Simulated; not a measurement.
Rows from a G0W0 calculation on MoSeS (2H monolayer (Janus)) (G0W0 on PBE, plane waves, PAW; 6×6×1 mesh, 331 empty bands, screening to 66 eV), in eV. Spin-orbit coupling is left out.

| row | k | band | start | Σx | Σc at the solution | Vxc |
| --- | --- | --- | --- | --- | --- | --- |
| A | (0.333, 0.333, 0.000) | v1 | -5.656 | -19.099 | 0.496 | -18.703 |
| B | (0.333, 0.333, 0.000) | c2 | -2.805 | -12.986 | -4.219 | -17.936 |
| C | (0.333, 0.333, 0.000) | v2 | -7.732 | -19.641 | 2.632 | -16.820 |
| D | (0.333, 0.333, 0.000) | c1 | -4.093 | -16.000 | -3.590 | -20.376 |

Q: Work out each quasiparticle level and how far it moved.

The quasiparticle equation reads E = start + Σx + Σc(E) − Vxc.

| row | E (eV) | shift (eV) |
| --- | --- | --- |
| A | -5.556 | +0.100 |
| B | -2.074 | +0.731 |
| C | -7.920 | −0.188 |
| D | -3.307 | +0.786 |

The gap over the computed points goes from 1.55 eV to 2.25 eV.

Limits: not at the basis limit; coarse mesh for a sheet; no spin-orbit coupling.

Run time: 23 s on 1 × NVIDIA H100 80GB HBM3 (shared by up to 6 runs) with 3 threads of AMD EPYC 7R13 (Zen 3), shared host (G0W0, PBE, MoSeS, 3 atoms, k-mesh 6×6×1, cutoff 420 eV, 331 empty bands, screening cutoff 66 eV, contour deformation).

[Runs of the session that timed out or met a known fault of the program may be left out.]

[Cells called generated may have been cut or substituted from an entry of the Crystallography Open Database or the Materials Project.]

[Hosts, paths, dates, database ids (printed as entryN), source tags and the programs' standing remarks are cut or masked in the printed files.]
